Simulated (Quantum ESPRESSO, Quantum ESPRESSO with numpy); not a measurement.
# KCuCl2 (invented, CuAu-ordered zincblende type): band edges, effective masses and transport, part 8 of 8

Aim: where do the bands of KCuCl2 (invented, CuAu-ordered zincblende type) have their extrema, how heavy are electrons and holes, and what Seebeck coefficient follows?

Quantum ESPRESSO 7.5; DFT PBEsol, scalar-relativistic, plane waves, GBRV ultrasoft pseudopotentials.

So far. Step 6 (Bands along a path): On this path the gap is indirect, 1.31 eV, with the valence top between M and Γ and the conduction bottom at Γ. The least direct gap is 1.37 eV. Step 9 (Curvature at the band edges): The refined gap is 1.308 eV, 25 meV under the value on the ground-state mesh, which misses an extremum.

## (10) Boltzmann transport at constant relaxation time (continued)

Rigid bands, constant relaxation time; rows that the mesh does not resolve are left out; y agrees with x. Transport, by row, the first 40 of 48 rows:

| T (K) | doping (cm^-3, + holes) | mu - E_VBM (eV) | S x (uV/K) | S z (uV/K) | sigma/tau x (1/(Ω m s)) | sigma/tau z (1/(Ω m s)) | kappa_e/tau x (W/(m K s)) | kappa_e/tau z (W/(m K s)) | S² sigma/tau x (W/(m K² s)) | S² sigma/tau z (W/(m K² s)) | R_H, B along z (cm³/C) | Lorenz number (1e-8 V²/K²) | conductivity mass (m_e) | minority/majority carriers | mean S with tau ~ 1/DOS (uV/K) |
| --- | --- | --- | --- | --- | --- | --- | --- | --- | --- | --- | --- | --- | --- | --- | --- |
| 300 | -1.00e21 | 2.029 | -14.8 | -13.6 | 4.74e19 | 4.36e19 | 3.47e14 | 3.18e14 | 1.04e10 | 8.08e9 | -0.00611 | 2.43 | 0.611 | 1.50e-34 | -3.8 |
| 300 | -3.00e20 | 1.664 | -29.6 | -31 | 1.72e19 | 1.60e19 | 1.24e14 | 1.15e14 | 1.51e10 | 1.53e10 | -0.0207 | 2.4 | 0.503 | 6.50e-28 | -14.8 |
| 300 | -1.00e20 | 1.486 | -58.5 | -59.5 | 6.34e18 | 5.66e18 | 4.36e13 | 3.93e13 | 2.17e10 | 2.01e10 | -0.0624 | 2.3 | 0.461 | 1.90e-24 | -35.9 |
| 300 | -3.00e19 | 1.384 | -116 | -115.8 | 2.01e18 | 1.79e18 | 1.26e13 | 1.13e13 | 2.70e10 | 2.40e10 | -0.208 | 2.1 | 0.437 | 3.30e-22 | -80.2 |
| 300 | -1.00e19 | 1.332 | -191.2 | -190.4 | 6.84e17 | 6.12e17 | 4.01e12 | 3.59e12 | 2.50e10 | 2.22e10 | -0.623 | 1.95 | 0.427 | 7.60e-21 | -145.2 |
| 300 | -3.00e18 | 1.291 | -286.9 | -286.1 | 2.07e17 | 1.86e17 | 1.17e12 | 1.05e12 | 1.70e10 | 1.52e10 | -2.08 | 1.88 | 0.423 | 1.20e-19 | -236.1 |
| 300 | -1.00e18 | 1.26 | -379.1 | -378.3 | 6.91e16 | 6.20e16 | 3.86e11 | 3.46e11 | 9.94e9 | 8.88e9 | -6.23 | 1.86 | 0.422 | 1.20e-18 | -326.9 |
| 300 | -1.00e17 | 1.2 | -576.4 | -575.6 | 6.92e15 | 6.21e15 | 3.84e10 | 3.44e10 | 2.30e9 | 2.06e9 | -62.3 | 1.85 | 0.422 | 1.30e-16 | -523.5 |
| 300 | 1.00e17 | 0.2531 | 1001 | 970.2 | 6.28e14 | 2.08e13 | 2.37e9 | 42800000 | 6.29e8 | 19600000 | 13 | 1.25 | 6.63 | 1.30e-16 | 1005 |
| 300 | 1.00e18 | 0.1936 | 802.5 | 771.8 | 6.28e15 | 2.08e14 | 2.37e10 | 4.28e8 | 4.04e9 | 1.24e8 | 1.3 | 1.25 | 6.63 | 1.30e-18 | 806.8 |
| 300 | 3.00e18 | 0.1652 | 707.8 | 677.1 | 1.88e16 | 6.24e14 | 7.10e10 | 1.28e9 | 9.43e9 | 2.86e8 | 0.431 | 1.25 | 6.63 | 1.40e-19 | 712.1 |
| 300 | 1.00e19 | 0.134 | 604.1 | 573.4 | 6.27e16 | 2.08e15 | 2.37e11 | 4.28e9 | 2.29e10 | 6.83e8 | 0.129 | 1.25 | 6.63 | 1.30e-20 | 608.4 |
| 300 | 3.00e19 | 0.1055 | 509.4 | 478.7 | 1.88e17 | 6.21e15 | 7.11e11 | 1.28e10 | 4.88e10 | 1.42e9 | 0.0421 | 1.25 | 6.64 | 1.40e-21 | 513.9 |
| 300 | 1.00e20 | 0.0739 | 405.8 | 374.8 | 6.23e17 | 2.05e16 | 2.38e12 | 4.26e10 | 1.03e11 | 2.88e9 | 0.0119 | 1.26 | 6.67 | 1.20e-22 | 410.6 |
| 300 | 3.00e20 | 0.0443 | 311.3 | 279.8 | 1.84e18 | 6.00e16 | 7.19e12 | 1.27e11 | 1.79e11 | 4.70e9 | 0.00321 | 1.29 | 6.77 | 1.30e-23 | 317.2 |
| 300 | 1.00e21 | 0.0089 | 208.7 | 174.3 | 5.87e18 | 1.83e17 | 2.47e13 | 4.08e11 | 2.56e11 | 5.56e9 | 1.48e-4 | 1.39 | 7.1 | 1.00e-24 | 217.8 |
| 600 | -1.00e21 | 2.024 | -29.4 | -27.8 | 4.72e19 | 4.34e19 | 6.80e14 | 6.28e14 | 4.08e10 | 3.34e10 | -0.00611 | 2.4 | 0.614 | 3.80e-17 | -8.5 |
| 600 | -3.00e20 | 1.657 | -58.7 | -60.5 | 1.70e19 | 1.58e19 | 2.34e14 | 2.16e14 | 5.86e10 | 5.78e10 | -0.0207 | 2.28 | 0.509 | 1.50e-13 | -31.5 |
| 600 | -1.00e20 | 1.473 | -109.1 | -111.3 | 6.20e18 | 5.59e18 | 7.83e13 | 7.16e13 | 7.39e10 | 6.93e10 | -0.0625 | 2.11 | 0.47 | 1.60e-11 | -72.8 |
| 600 | -3.00e19 | 1.356 | -189.5 | -190.7 | 1.94e18 | 1.74e18 | 2.26e13 | 2.07e13 | 6.97e10 | 6.32e10 | -0.208 | 1.96 | 0.451 | 5.10e-10 | -144.3 |
| 600 | -1.00e19 | 1.282 | -276.1 | -276.8 | 6.57e17 | 5.88e17 | 7.39e12 | 6.74e12 | 5.01e10 | 4.50e10 | -0.625 | 1.89 | 0.445 | 6.40e-9 | -226.3 |
| 600 | -3.00e18 | 1.214 | -376.8 | -377.4 | 1.98e17 | 1.77e17 | 2.20e12 | 2.00e12 | 2.81e10 | 2.53e10 | -2.08 | 1.86 | 0.442 | 8.00e-8 | -325.1 |
| 600 | -1.00e18 | 1.155 | -470.6 | -471.2 | 6.61e16 | 5.92e16 | 7.30e11 | 6.65e11 | 1.46e10 | 1.31e10 | -6.25 | 1.85 | 0.442 | 7.50e-7 | -418.3 |
| 600 | -1.00e17 | 1.035 | -668.6 | -669.2 | 6.62e15 | 5.92e15 | 7.30e10 | 6.64e10 | 2.96e9 | 2.65e9 | -62.5 | 1.85 | 0.441 | 7.60e-5 | -616 |
| 600 | 1.00e17 | 0.545 | 1065 | 920.6 | 5.24e14 | 1.26e13 | 6.56e9 | 1.69e9 | 5.95e8 | 10600000 | -11.7 | 2.33 | 7.97 | 7.60e-5 | 719.1 |
| 600 | 1.00e18 | 0.4259 | 869.1 | 810.9 | 5.24e15 | 1.21e14 | 4.61e10 | 7.44e8 | 3.95e9 | 79600000 | -1.1 | 1.46 | 7.98 | 7.60e-7 | 885.1 |
| 600 | 3.00e18 | 0.3691 | 774.4 | 717.1 | 1.57e16 | 3.63e14 | 1.38e11 | 1.78e9 | 9.42e9 | 1.87e8 | -0.367 | 1.45 | 7.98 | 8.50e-8 | 794.2 |
| 600 | 1.00e19 | 0.3068 | 670.7 | 613.4 | 5.24e16 | 1.21e15 | 4.59e11 | 5.77e9 | 2.35e10 | 4.55e8 | -0.11 | 1.45 | 7.98 | 7.60e-9 | 690.9 |
| 600 | 3.00e19 | 0.2499 | 576.1 | 518.7 | 1.57e17 | 3.62e15 | 1.38e12 | 1.73e10 | 5.21e10 | 9.74e8 | -0.0371 | 1.46 | 7.99 | 8.40e-10 | 596.3 |
| 600 | 1.00e20 | 0.1872 | 472.4 | 414.8 | 5.22e17 | 1.20e16 | 4.60e12 | 5.77e10 | 1.17e11 | 2.06e9 | -0.0114 | 1.46 | 8 | 7.50e-11 | 492.7 |
| 600 | 3.00e20 | 0.1291 | 378 | 319.6 | 1.56e18 | 3.53e16 | 1.39e13 | 1.75e11 | 2.23e11 | 3.61e9 | -0.00408 | 1.48 | 8.04 | 8.10e-12 | 398.5 |
| 600 | 1.00e21 | 0.0621 | 275.3 | 214.2 | 5.12e18 | 1.10e17 | 4.71e13 | 5.99e11 | 3.88e11 | 5.07e9 | -0.00149 | 1.53 | 8.17 | 6.70e-13 | 296.4 |
| 900 | -1.00e21 | 2.016 | -43.9 | -42.4 | 4.68e19 | 4.30e19 | 9.87e14 | 9.14e14 | 9.02e10 | 7.75e10 | -0.00612 | 2.35 | 0.619 | 2.90e-11 | -14.1 |
| 900 | -3.00e20 | 1.645 | -85.9 | -87.4 | 1.67e19 | 1.55e19 | 3.28e14 | 3.01e14 | 1.23e11 | 1.19e11 | -0.0208 | 2.17 | 0.517 | 1.10e-8 | -49 |
| 900 | -1.00e20 | 1.45 | -149.4 | -151.9 | 6.03e18 | 5.48e18 | 1.08e14 | 9.95e13 | 1.35e11 | 1.27e11 | -0.0625 | 2 | 0.482 | 4.20e-7 | -105.3 |
| 900 | -3.00e19 | 1.312 | -238.8 | -241 | 1.87e18 | 1.69e18 | 3.18e13 | 2.92e13 | 1.07e11 | 9.82e10 | -0.209 | 1.9 | 0.466 | 8.30e-6 | -189.2 |
| 900 | -1.00e19 | 1.213 | -328.8 | -330.8 | 6.32e17 | 5.69e17 | 1.05e13 | 9.64e12 | 6.83e10 | 6.23e10 | -0.626 | 1.86 | 0.461 | 8.90e-5 | -276.9 |
| 900 | -3.00e18 | 1.115 | -430.7 | -432.7 | 1.90e17 | 1.72e17 | 3.19e12 | 2.88e12 | 3.53e10 | 3.21e10 | -2.08 | 1.86 | 0.46 | 0.0011 | -377.9 |
| 900 | -1.00e18 | 1.029 | -522.9 | -526.1 | 6.41e16 | 5.77e16 | 1.20e12 | 9.71e11 | 1.75e10 | 1.60e10 | -6.19 | 2.01 | 0.459 | 0.0095 | -471.1 |
| 900 | -1.00e17 | 0.8861 | -629.2 | -683.2 | 1.05e16 | 9.20e15 | 1.07e12 | 1.69e11 | 4.16e9 | 4.29e9 | -36.7 | 8.46 | - | 0.38 | -628.7 |

Mean of the diagonal. Seebeck coefficient against p-type doping:

| p-type doping (cm^-3) | 300 K (μV/K) | 600 K (μV/K) | 900 K (μV/K) |
| --- | --- | --- | --- |
| 1.0e17 | 991 | 1017 | -553 |
| 1.0e18 | 792 | 850 | 244 |
| 3.0e18 | 698 | 755 | 532 |
| 1.0e19 | 594 | 652 | 651 |
| 3.0e19 | 499 | 557 | 589 |
| 1.0e20 | 395 | 453 | 489 |
| 3.0e20 | 301 | 358 | 395 |
| 1.0e21 | 197 | 255 | 291 |

The density of states has structure finer than the step of the table below, so its rows give means over 0.2 eV, whole bins alone (the curve runs from -1.5 to 2.8 eV). Peaks (eV: height): -1.12: 22.7, -1.00: 18.0, -0.92: 21.3, -0.76: 9.49, -0.56: 13.1, -0.04: 10.1.

The density of states by energy, zero at the valence-band maximum; means over each step:

| energy (eV) | density of states (states/eV/cell) |
| --- | --- |
| -1.4 | 0 |
| -1.2 | 4.17 |
| -1.0 | 16.0 |
| -0.8 | 6.46 |
| -0.6 | 7.27 |
| -0.4 | 5.89 |
| -0.2 | 5.89 |
| 0.0 | 4.33 |
| 0.2 | 0 |
| 0.4 | 0 |
| 0.6 | 0 |
| 0.8 | 0 |
| 1.0 | 0 |
| 1.2 | 0 |
| 1.4 | 0.0590 |
| 1.6 | 0.128 |
| 1.8 | 0.193 |
| 2.0 | 0.261 |
| 2.2 | 0.342 |
| 2.4 | 0.431 |
| 2.6 | 0.552 |

Settings: bands on 14×14×10 points, 1390 star functions (5 a point), sums on 81×81×55; no shift of the gap.

The thermal density-of-states mass of electrons, 0.41 mₑ, agrees with 0.41 mₑ from the curvature and the valley count.

## (11) What came out

| Property | Result |
| --- | --- |
| gap | 1.308 eV, indirect |
| valence-band maximum | Γ–M at 0.20 |
| conduction-band minimum | Γ |
| electron masses (mₑ) | 0.39, 0.39, 0.439 |
| hole masses (mₑ) | 2, 2.98, 13.6 |
| hole valleys | 4 |
| Seebeck coefficient at 300 K, n-type 1e19 cm⁻³ (x, y, z) | -191, -191, -190 µV/K |
| Seebeck coefficient at 300 K, p-type 1e19 cm⁻³ (x, y, z) | 604, 604, 573 µV/K |

**Reading.** KCuCl2 (invented, CuAu-ordered zincblende type) has an indirect gap of 1.31 eV at this level, from Γ–M at 0.20 to Γ, with conductivity masses of 0.41 mₑ (from the curvature) for electrons and 3.3 mₑ for holes. The conduction valley is nearly isotropic. At 1e20 cm⁻³ and 300 K the power factor over τ is larger for holes, by a factor of 3.3; equal relaxation times are assumed, which favours heavy bands. At low doping and high temperature, carriers excited across this gap cut the Seebeck coefficient and raise the Lorenz number. Between 1e17 and 1e18 cm⁻³ the Seebeck coefficient of holes falls by 198 µV/K, the (k/e) ln 10 = 198 µV/K a decade of a non-degenerate gas. At 300 K and 1e18 cm⁻³ the holes give a Lorenz number of 1.25e-8 V²/K², against 1.86e-8 for one parabolic band: bands that are flat along one direction or narrow against kT pull it down (1.49e-8 in two dimensions). Holes this heavy tend to trap themselves as small polarons, for which band transport fails. Semilocal functionals usually give gaps that are too small, and light masses that are too light along with them. The structure was built on a prototype and is not known to exist; its stability against other structures was not tested. A valley off the symmetry points is so flat that its masses mean little at room temperature.

Wall times in the study that this comes from, which may hold more runs than are used here (Quantum ESPRESSO's pw.x, PBEsol, KCuCl2, 4 atoms, cutoff 45 Ry), all on 4 MPI ranks of Arm Neoverse V2, shared host:

| run | k-mesh | dense mesh | runs | wall time |
| --- | --- | --- | --- | --- |
| SCF | 4×4×4 | – | 1 | 16 s |
| cell relaxation | 6×6×4 | – | 1 | 8.8 min |
| SCF | 6×6×4 | – | 1 | 29 s |
| states at fixed density | 14×14×10 | 14×14×10 | 1 | 2.5 min |
| bands at fixed density | – | – | 4 | 27 s to 1.7 min each |

Each time is that of one step. Some steps read the files of earlier runs, which need not all be listed here.

[Hosts, paths, dates, database ids (printed as entryN), source tags and the programs' standing remarks are cut or masked in the printed files.]
